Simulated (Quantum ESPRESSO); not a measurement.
# S K ELNES/XANES of CuS (Fm-3m) from DFT, part 2 of 3

Aim: the near-edge shape at the S K edge of CuS (Fm-3m), and what the core hole does to it.

Quantum ESPRESSO 7.5; X-ray absorption near-edge structure, plane-wave PAW LDA, one-electron final states by a Lanczos continued fraction.

So far. Step 2 (Ground state of the crystal): The mesh shows no gap, so the system is treated as a metal and the core electron is put at the Fermi level (neutral cell). Step 3 (Spectrum without a core hole, S atom 2): Main maxima below 24 eV (height): 0.4 eV (1.92), 9.8 eV (2.24), 12.7 eV (1.06), 13.9 eV (1.02), 18.3 eV (1.01) and 19.6 eV (1.02). A K edge sees empty p states on the absorber.

## 6. The atom with a core hole

Level of this step: all-electron atom with a core hole and its PAW potential, LDA, scalar-relativistic (Quantum ESPRESSO).

The final state has one core electron fewer, so a PAW data set is made for an atom with that hole.

S.lda-nl-kjpaw-1sch.ld1.in

```
&input
   title='S', zed=16., rel=1, iswitch=3, dft='PZ',
   config='1s1 2s2 2p6 3s2 3p5 3d-1'
/
&inputp
   file_pseudopw='S.lda-nl-kjpaw-1sch.UPF', author='',
   lpaw=.true.,
   pseudotype=3,
   lloc=2,
   which_augfun='PSQ',
   rmatch_augfun_nc=.true.,
   nlcc=.true.,
   new_core_ps=.true.,
   rcore=1.5,
   tm=.true.,
   zval=7,
   lgipaw_reconstruction=.true., use_paw_as_gipaw=.true.
/
5
3S  1  0  2.00  0.00  1.50  1.70  0.0
3S  1  0  0.00  6.00  1.50  1.70  0.0
3P  2  1  5.00  0.00  1.50  1.70  0.0
3P  2  1  0.00  3.00  1.50  1.70  0.0
3D  3  2  0.00  1.50  1.60  1.60  0.0
```

Launch:

```bash
$ ld1.x < S.lda-nl-kjpaw-1sch.ld1.in > S.lda-nl-kjpaw-1sch.ld1.out
```

Log:

```text
     [... banner and references ...]
PAW data will be used for GIPAW calculation
     --------------------------- All-electron run ----------------------------

     S
     scalar relativistic calculation

     atomic number is 16.00
     dft =PZ   lsd =0 sic =0 latt =0  beta=0.20 tr2=1.0E-14
     Exchange-correlation= PZ
                           (   1   1   0   0   0   0   0)
     mesh =1151 r(mesh) =  99.72449 a.u. xmin = -7.00 dx = 0.01250
     1 Ry =  13.60569312 eV, c = 137.03599908

     n l     nl                  e(Ry)          e(Ha)          e(eV)
     1 0     1S 1( 1.00)      -188.2481       -94.1240     -2561.2453
     2 0     2S 1( 2.00)       -17.7543        -8.8771      -241.5591
     2 1     2P 1( 6.00)       -14.1126        -7.0563      -192.0117
[...]
final scf error:  5.9E-15 reached in  31 iterations

     Etot =    -614.015646 Ry,    -307.007823 Ha,   -8354.108453 eV

     Ekin =     615.127413 Ry,     307.563707 Ha,    8369.234816 eV
     Encl =   -1500.848416 Ry,    -750.424208 Ha,  -20420.082973 eV
     Eh   =     312.508739 Ry,     156.254369 Ha,    4251.897998 eV
     Exc  =     -40.803382 Ry,     -20.401691 Ha,    -555.158293 eV

     normalization and overlap integrals

     s(1S/1S) =  1.000000  <r> =   0.0954  <r2> =    0.0122  r(max) =   0.0625
     s(1S/2S) = -0.001135
     s(1S/3S) = -0.000363
     s(2S/2S) =  1.000000  <r> =   0.4577  <r2> =    0.2488  r(max) =   0.3734
     s(2S/3S) = -0.000195
     s(2P/2P) =  1.000000  <r> =   0.4094  <r2> =    0.2087  r(max) =   0.3019
     s(2P/3P) = -0.000144
     s(3S/3S) =  1.000000  <r> =   1.5705  <r2> =    2.8774  r(max) =   1.3033
     s(3P/3P) =  1.000000  <r> =   1.8394  <r2> =    4.0846  r(max) =   1.4225

[...]
final scf error:  5.9E-15 reached in  31 iterations

     Etot =    -614.015646 Ry,    -307.007823 Ha,   -8354.108453 eV

     Ekin =     615.127413 Ry,     307.563707 Ha,    8369.234816 eV
     Encl =   -1500.848416 Ry,    -750.424208 Ha,  -20420.082973 eV
     Eh   =     312.508739 Ry,     156.254369 Ha,    4251.897998 eV
     Exc  =     -40.803382 Ry,     -20.401691 Ha,    -555.158293 eV

     normalization and overlap integrals

     s(1S/1S) =  1.000000  <r> =   0.0954  <r2> =    0.0122  r(max) =   0.0625
     s(1S/2S) = -0.001135
     s(1S/3S) = -0.000363
     s(2S/2S) =  1.000000  <r> =   0.4577  <r2> =    0.2488  r(max) =   0.3734
     s(2S/3S) = -0.000195
     s(2P/2P) =  1.000000  <r> =   0.4094  <r2> =    0.2087  r(max) =   0.3019
     s(2P/3P) = -0.000144
     s(3S/3S) =  1.000000  <r> =   1.5705  <r2> =    2.8774  r(max) =   1.3033
     s(3P/3P) =  1.000000  <r> =   1.8394  <r2> =    4.0846  r(max) =   1.4225

     ------------------------ End of All-electron run ------------------------

     ---------------------- Testing the pseudopotential ----------------------

     S
     scalar relativistic calculation

     atomic number is 16.00   valence charge is  7.00
     dft = SLA  PZ   NOGX NOGC   lsd =0 sic =0 latt =0  beta=0.20 tr2=1.0E-14
     mesh =1151 r(mesh) =  99.72449 xmin = -7.00 dx = 0.01250

     n l     nl             e AE (Ry)        e PS (Ry)    De AE-PS (Ry)
     1 0     3S   1( 2.00)       -1.45077       -1.45078        0.00000
     2 1     3P   1( 5.00)       -0.64806       -0.64807        0.00000

     eps = 1.5E-17  iter =  4

     Etot =    -614.015646 Ry,    -307.007823 Ha,   -8354.108453 eV
     Etotps =   -63.747696 Ry,     -31.873848 Ha,    -867.331583 eV

     Ekin =      38.094790 Ry,      19.047395 Ha,     518.306018 eV
     Encl =     -86.334792 Ry,     -43.167396 Ha,   -1174.644681 eV
     Ehrt =      25.295685 Ry,      12.647842 Ha,     344.165322 eV
     Ecxc =     -40.803378 Ry,     -20.401689 Ha,    -555.158243 eV
     (Ecc =      -0.176558 Ry,      -0.088279 Ha,      -2.402190 eV)

     ---------------------- End of pseudopotential test ----------------------
```

Wall time 0.65 s (1 MPI rank of Arm Neoverse V2, shared host); peak memory 0.12 GiB.

Removing the core electron and adding it to the valence shell costs the free atom 2471.4 eV.

## 7. Supercell with XCH, S atom 2

The holes are 6.0 Å apart. The excited electron is kept in the cell, where it fills the lowest empty states and screens the hole.

scf.in

```
&control
   calculation='scf', prefix='x', pseudo_dir='../pp', outdir='tmp', tprnfor=.true.
/
&system
   ibrav=0, nat=12, ntyp=3, nbnd=64
   ecutwfc=46, ecutrho=260
   occupations='smearing', smearing='mv', degauss=0.015
/
&electrons
   conv_thr=1.2e-07, electron_maxstep=120
   mixing_beta=0.5
/
ATOMIC_SPECIES
Cu 1.0 Cu.lda-dn-kjpaw.UPF
S0 1.0 S.lda-nl-kjpaw-1sch.UPF
S 1.0 S.lda-nl-kjpaw.UPF
CELL_PARAMETERS angstrom
  2.43990300 4.87980600 2.43990300
  4.87980600 -2.43990300 -2.43990300
  -2.43990300 4.87980600 -2.43990300
ATOMIC_POSITIONS crystal
Cu   0.00000000 0.00000000 0.00000000
Cu   0.50000000 0.33333333 0.16666667
Cu   0.00000000 0.66666667 0.33333333
Cu   0.00000000 0.33333333 0.66666667
Cu   0.50000000 0.66666667 0.83333333
Cu   0.50000000 0.00000000 0.50000000
S0   0.75000000 0.00000000 0.75000000
S    0.25000000 0.33333333 0.91666667
S    0.75000000 0.66666667 0.08333333
S    0.75000000 0.33333333 0.41666667
S    0.25000000 0.66666667 0.58333333
S    0.25000000 0.00000000 0.25000000
K_POINTS automatic
5 5 5 0 0 0
```

Launch:

```bash
$ OMP_NUM_THREADS=1 mpirun --oversubscribe --bind-to none -np 4 pw.x -nk 4 -in scf.in > scf.out
```

Log:

```text
     [... banner and references ...]
[banner, memory and clock lines left out]
using ibrav=0 with symmetry is DISCOURAGED, use correct ibrav instead

     G-vector sticks info

     bravais-lattice index     =            0
     lattice parameter (alat)  =      11.2940  a.u.
     unit-cell volume          =    1176.2389 (a.u.)^3
     number of atoms/cell      =           12
     number of atomic types    =            3
     number of electrons       =       103.00
     number of Kohn-Sham states=           64
     kinetic-energy cutoff     =      46.0000  Ry
     charge density cutoff     =     260.0000  Ry
     scf convergence threshold =      1.2E-07
     mixing beta               =       0.5000
     number of iterations used =            8  plain     mixing
     Exchange-correlation= SLA  PZ   NOGX NOGC
                           (   1   1   0   0   0   0   0)

     celldm(1)=  11.293981  celldm(2)=   0.000000  celldm(3)=   0.000000
     celldm(4)=   0.000000  celldm(5)=   0.000000  celldm(6)=   0.000000

     crystal axes: (cart. coord. in units of alat)
               a(1) = (   0.408248   0.816497   0.408248 )
               a(2) = (   0.816497  -0.408248  -0.408248 )
               a(3) = (  -0.408248   0.816497  -0.408248 )

     reciprocal axes: (cart. coord. in units 2 pi/alat)
               b(1) = (  0.612372  0.612372  0.612372 )
               b(2) = (  0.816497 -0.000000 -0.816497 )
               b(3) = ( -0.204124  0.612372 -1.020621 )

     PseudoPot. #1 for Cu:     Pseudo is Projector augmented-wave + core cor, Zval = 11.0

     ../pp/S.lda-nl-kjpaw-1sch.UPF
     Pseudo is Projector augmented-wave + core cor, Zval =  7.0
[...]
iteration # 10     ecut=    46.00 Ry     beta= 0.50
     Davidson diagonalization with overlap
     ethr =  6.96E-10,  avg # of iterations =  3.0

     End of self-consistent calculation

          k = 0.0000 0.0000 0.0000 (  6239 PWs)   bands (ev):

    -6.5415  -4.5936  -3.1812  -2.9677  -2.9576  -2.9107   2.0416   2.7864
     2.9118   3.5369   3.6885   3.7804   4.3688   4.3869   4.7370   4.7893
     5.1029   5.1934   5.2995   5.3383   5.4433   6.6488   6.6533   6.6989
[...]
8.5576   8.6540   9.1463   9.2981  10.4165  10.4250  12.6146  13.2334
    13.2439  13.6636  14.1628  14.5425  15.7345  15.7368  16.0585  16.1218

     [... bands of 38 further k-points ...]

     the Fermi energy is     9.5458 ev

!    total energy              =   -1631.00290316 Ry
     total all-electron energy =    -24423.528835 Ry
     estimated scf accuracy    <       0.00000010 Ry
     smearing contrib. (-TS)   =      -0.00121407 Ry
     internal energy E=F+TS    =   -1631.00168908 Ry

     The total energy is F=E-TS. E is the sum of the following terms:
     one-electron contribution =    -235.98572462 Ry
     hartree contribution      =     235.89732753 Ry
     xc contribution           =    -294.70497231 Ry
     ewald contribution        =    -570.78698581 Ry
     one-center paw contrib.   =    -765.42133388 Ry

     convergence has been achieved in  10 iterations

     Forces acting on atoms (cartesian axes, Ry/au):

     atom    1 type  1   force =     0.00169843    0.01842847    0.00169843
     atom    2 type  1   force =    -0.00257776   -0.00263206   -0.01982860
     atom    3 type  1   force =     0.00257776    0.00263206    0.01982860
[...]
atom   11 type  3   force =     0.00859973   -0.00000000   -0.00859973
     atom   12 type  3   force =     0.00000000   -0.00000000   -0.00000000

     Total force =     0.051157     Total SCF correction =     0.000827

     XML data file, charge density, pseudopotentials, collected wavefunctions
```

Run time: 1.7 min. Hardware: 4 MPI ranks; peak memory 0.25 GiB.

Energy with the hole: -332299.038 eV, cores included.

## 8. Spectrum with XCH, S atom 2

The Lanczos recursion gives the spectrum without computing empty bands; each polarisation needs a run of its own on the full k mesh. xe0 is set between filled and empty states, and states below it are cut, here at the Fermi level, which holds the excited electron. The file of filecore holds the core orbital, taken from the hole-free data set.

xspectra.in

```
&input_xspectra
   calculation='xanes_dipole', edge='K'
   prefix='x', outdir='tmp', xiabs=2, xe0=9.5458
   xonly_plot=.false., x_save_file='xanes.sav'
   xniter=3000, xcheck_conv=20, xerror=0.005
   xcoordcrys=.false., xepsilon(1)=1, xepsilon(2)=0, xepsilon(3)=0
/
&plot
   xnepoint=413, xemin=-10, xemax=45, terminator=.true., cut_occ_states=.true.
   xgamma=0.4
/
&pseudos
   filecore='../S.wfc'
/
&cut_occ
   cut_desmooth=0.1, cut_stepl=0.05, cut_stepu=0.05, cut_ierror=1e-5
/
5 6 6 0 0 0
```

xspectra_1.in, as its differences from xspectra.in of step 8:

```diff
@@ -5,3 +5,3 @@
    xniter=3000, xcheck_conv=20, xerror=0.005
-   xcoordcrys=.false., xepsilon(1)=1, xepsilon(2)=0, xepsilon(3)=0
+   xcoordcrys=.false., xepsilon(1)=0, xepsilon(2)=1, xepsilon(3)=0
 /
```

Launch:

```bash
$ OMP_NUM_THREADS=1 mpirun --oversubscribe --bind-to none -np 4 xspectra.x -nk 4 -in xspectra.in > xspectra.out
```

Log:

```text
     [... banner and references ...]
Reading input_file

     calculation: xanes_dipole

     xepsilon  [cartesian coordinates]:   1.000000   0.000000   0.000000

     xonly_plot: FALSE
        => complete calculation: Lanczos + spectrum plot

     filecore (core-wavefunction file): ../S.wfc

     main plot parameters:
        cut_occ_states: TRUE
        gamma_mode:  constant
        -> using xgamma [eV]:  0.40
        xemin [eV]: -10.00
        xemax [eV]:  45.00
        xnepoint:  413
        xe0 [eV]:   9.545800 (energy zero read in input file)

     WARNING: variable ef_r is obsolete

                      Reading SCF save directory: x.save

     tmp/x.save/

     Exchange-correlation= PZ
                           (   1   1   0   0   0   0   0)

     G-vector sticks info

                           Getting the Fermi energy

     From SCF save directory:
        ehomo [eV]:    9.9105 (highest occupied level)
        elumo [eV]:    9.9350 (lowest occupied level)
        ef    [eV]:    9.9105

     -> ef (in eV) will be written in x_save_file

                           Energy zero of the spectrum

     -> ef will NOT be used as energy zero of the spectrum
       (because xe0 read in input file)

     G-vector sticks info

     bravais-lattice index     =            0
     lattice parameter (alat)  =      11.2940  a.u.
     unit-cell volume          =    1176.2389 (a.u.)^3
     number of atoms/cell      =           12
     number of atomic types    =            3
     number of electrons       =       103.00
     number of Kohn-Sham states=           64
     kinetic-energy cutoff     =      46.0000  Ry
     charge density cutoff     =     260.0000  Ry
     Exchange-correlation= PZ
                           (   1   1   0   0   0   0   0)

     celldm(1)=  11.293981  celldm(2)=   0.000000  celldm(3)=   0.000000
     celldm(4)=   0.000000  celldm(5)=   0.000000  celldm(6)=   0.000000

     crystal axes: (cart. coord. in units of alat)
               a(1) = (   0.408248   0.816497   0.408248 )
               a(2) = (   0.816497  -0.408248  -0.408248 )
               a(3) = (  -0.408248   0.816497  -0.408248 )

     reciprocal axes: (cart. coord. in units 2 pi/alat)
               b(1) = (  0.612372  0.612372  0.612372 )
               b(2) = (  0.816497 -0.000000 -0.816497 )
               b(3) = ( -0.204124  0.612372 -1.020621 )

     PseudoPot. #1 for Cu:     Pseudo is Projector augmented-wave + core cor, Zval = 11.0

     ../pp/S.lda-nl-kjpaw-1sch.UPF
     Pseudo is Projector augmented-wave + core cor, Zval =  7.0
     Shape of augmentation charge: PSQ
     Using radial grid of 1151 points,  4 beta functions with:
                l(1) =   0
                l(2) =   0
                l(3) =   1
                l(4) =   1
     Q(r) pseudized with 0 coefficients

     ../pp/S.lda-nl-kjpaw.UPF
     Pseudo is Projector augmented-wave + core cor, Zval =  6.0
     Shape of augmentation charge: PSQ
     Using radial grid of 1151 points,  4 beta functions with:
                l(1) =   0
                l(2) =   0
                l(3) =   1
                l(4) =   1
     Q(r) pseudized with 0 coefficients

     atomic species   valence    mass     pseudopotential
     Cu               11.00     1.00000     Cu( 1.00)
     S0                7.00     1.00000     S ( 1.00)
     S                 6.00     1.00000     S ( 1.00)

      4 Sym. Ops., with inversion, found

   Cartesian axes

     site n.     atom                  positions (alat units)
         1        Cu     tau(   1) = (   0.0000000   0.0000000   0.0000000  )
         2        Cu     tau(   2) = (   0.4082483   0.4082483   0.0000000  )
         3        Cu     tau(   3) = (   0.4082483  -0.0000000  -0.4082483  )
         4        Cu     tau(   4) = (  -0.0000000   0.4082483  -0.4082483  )
         5        Cu     tau(   5) = (   0.4082483   0.8164966  -0.4082483  )
         6        Cu     tau(   6) = (   0.0000000   0.8164966   0.0000000  )
         7        S0     tau(   7) = (  -0.0000000   1.2247449  -0.0000000  )
         8        S      tau(   8) = (  -0.0000000   0.8164966  -0.4082483  )
         9        S      tau(   9) = (   0.8164966   0.4082483   0.0000000  )
        10        S      tau(  10) = (   0.4082483   0.8164966   0.0000000  )
        11        S      tau(  11) = (   0.4082483   0.4082483  -0.4082483  )
        12        S      tau(  12) = (   0.0000000   0.4082483   0.0000000  )

     number of k points=   180  Marzari-Vanderbilt smearing, width (Ry)=  0.0150

     Number of k-points >= 100: set verbosity='high' to print them.

     Dense  grid:    83155 G-vectors     FFT dimensions: (  60,  60,  60)

     Smooth grid:    49741 G-vectors     FFT dimensions: (  50,  50,  50)

     The potential is recalculated from file :
     tmp/x.save/charge-density

     Starting wfcs are   78 atomic wfcs
     Checking if some PAW data can be deallocated...

               Reading core wavefunction file for the absorbing atom

     ../S.wfc successfully read

                              Attributing the PAW radii
                     for the absorbing atom [units: Bohr radius]

        PAW proj 1: r_paw(l= 0)= 2.55  (1.5*r_cut)
        PAW proj 2: r_paw(l= 0)= 2.55  (1.5*r_cut)
        PAW proj 3: r_paw(l= 1)= 2.55  (1.5*r_cut)
        PAW proj 4: r_paw(l= 1)= 2.55  (1.5*r_cut)

        NB: The calculation will not necessary use all these r_paw values.
            - For a edge in the electric-dipole approximation,
              only the r_paw(l=1) values are used.
            - For a K edge in the electric-quadrupole approximation,
              only the r_paw(l=2) values are used.

            - For a L2 or L3 edge in the electric-quadrupole approximation,

              all projectors (s, p and d) are used.

                          Starting XANES calculation
                     in the electric dipole approximation

     Method of calculation based on the Lanczos recursion algorithm
        - STEP 1: Construction of a kpoint-dependent Lanczos basis,
          in which the Hamiltonian is tridiagonal (each 'iter'
          corresponds to the calculation of one more Lanczos vector)
        - STEP 2: Calculation of the cross-section as a continued fraction
          averaged over the k-points.

     ... Begin STEP 1 ...

        Radial transition matrix element(s) used in the calculation of the
        initial vector of the Lanczos basis (|tilde{phi}_abs> normalized)
        | For PAW proj. (l=1) #1: radial matrix element =   0.020214495
        | For PAW proj. (l=1) #2: radial matrix element =   0.028470800

NB: the    45 k-point are not all listed below because npool=  4
        |-------------------------------------------------------------
        ! k-point #     1:  ( 0.0000,  0.0000,  0.0000),  0.0111,   1
        |-------------------------------------------------------------
 okvan= T
        |   Norm of the initial Lanczos vector: 0.19046905E-01
        |   Estimated error at iter     20:   1.00597081
        |   Estimated error at iter     40:   0.50188492
        |   Estimated error at iter     60:   0.32686251
        |   Estimated error at iter     80:   0.14346450
        |   Estimated error at iter    100:   0.11570234
[...]
!   => CONVERGED at iter    320 with error=  0.00428947
        |-------------------------------------------------------------
        ! k-point #     2:  (-0.0340,  0.1021, -0.1701),  0.0111,   1
        |-------------------------------------------------------------
 okvan= T
        |   Norm of the initial Lanczos vector: 0.19044265E-01
[...]
!   => CONVERGED at iter    400 with error=  0.00454453
        |-------------------------------------------------------------
     [... 42 further k-points ...]
        ! k-point #    45:  ( 0.1905,  0.3266, -0.3538),  0.0111,   1
        |-------------------------------------------------------------
 okvan= T
        |   Norm of the initial Lanczos vector: 0.19044394E-01
[...]
|   Estimated error at iter    360:   0.00767802
        |   Estimated error at iter    380:   0.00590850
        |   Estimated error at iter    400:   0.00926781
        !   => CONVERGED at iter    420 with error=  0.00359489

     Results of STEP 1 successfully written in x_save_file
     x_save_file name:
     ->  xanes.sav
     x_save_file version:  2

     ... End STEP 1 ...

     ... Begin STEP 2 ...

     The spectrum is calculated using the following parameters:
        xe0 [eV]:    9.5458
        the occupied states are elimintate from the spectrum
        xemin [eV]: -10.00
        xemax [eV]:  45.00
        xnepoint:  413
        constant broadening parameter [eV]:    0.400
        Core level energy [eV]:  -2472.
         (from electron binding energy of neutral atoms in X-ray data booklet)

     Cross-section successfully written in xanes.dat

     ... End STEP 2 ...

                                END JOB XSpectra
```

Run time: 3.7 min. Hardware: 4 MPI ranks; peak memory 0.13 GiB.

The S K spectrum, S atom 2, excited-electron core hole (neutral cell) (energy from the energy zero of the input (xe0, at the border of filled and empty states); intensity scaled to a mean of 1 over the first 20 eV; the points at xe0, where the cut of filled states can leave a spike, are interpolated):

| E (eV) | intensity |
| --- | --- |
| -2.00 | 0.06 |
| -1.25 | 0.10 |
| -0.50 | 0.25 |
| 0.25 | 0.87 |
| 1.00 | 0.50 |
| 1.75 | 0.22 |
| 2.50 | 0.27 |
| 3.25 | 0.43 |
| 4.00 | 0.76 |
| 4.75 | 1.11 |
| 5.50 | 1.02 |
| 6.25 | 1.22 |
| 7.00 | 1.63 |
| 7.75 | 1.85 |
| 8.50 | 2.09 |
| 9.25 | 2.12 |
| 10.00 | 1.59 |
| 10.75 | 1.01 |
| 11.50 | 0.85 |
| 12.25 | 0.85 |
| 13.00 | 0.94 |
| 13.75 | 0.87 |
| 14.50 | 0.67 |
| 15.25 | 0.72 |
| 16.00 | 0.64 |
| 16.75 | 0.79 |
| 17.50 | 1.03 |
| 18.25 | 1.01 |
| 19.00 | 0.93 |
| 19.75 | 0.97 |
| 20.50 | 0.86 |
| 21.25 | 0.85 |
| 22.00 | 0.82 |
| 22.75 | 0.75 |
| 23.50 | 0.63 |
| 24.25 | 0.64 |
| 25.00 | 0.72 |
| 25.75 | 0.90 |
| 26.50 | 0.88 |
| 27.25 | 0.79 |
| 28.00 | 0.87 |
| 28.75 | 0.95 |
| 29.50 | 0.93 |
| 30.25 | 0.91 |
| 31.00 | 0.69 |
| 31.75 | 0.57 |

Main maxima below 24 eV (height): 0.4 eV (0.93), 4.7 eV (1.12), 9.0 eV (2.23), 13.2 eV (0.96), 17.8 eV (1.03) and 19.6 eV (0.98). 

The total-energy difference is 2473.58 eV. One term is added: -16.82 eV, since the hole is spin-paired here and a spin-polarised one costs that much less in the free atom (computed apart). The photon energy is then 2456.76 eV. The functional leaves an error in such absolute values: in the free atom LDA prices this hole 9.1 eV below PBE (computed apart), and PBE is itself good to a few eV.

(Continued in part 3 of 3.)

[Banner, clock and machine lines of the logs are left out without a mark of their own.]

[Logs are printed without paths, hosts, clocks, repeated set-up lines and the standing remarks that a program may print on its own settings, such as how far it seeks lower states.]

[Hosts, paths, dates, database ids (printed as entryN), source tags and the programs' standing remarks are cut or masked in the printed files.]

[Lists of maxima count a maximum above −3 eV only where it reaches 4 % of the highest in the window and stands out from its surroundings by 2 % of it (1.5 % where it reaches 55 %); shoulders and weaker maxima are passed over, and of the rest the first, up to two pre-edge ones and the few strongest are named.]
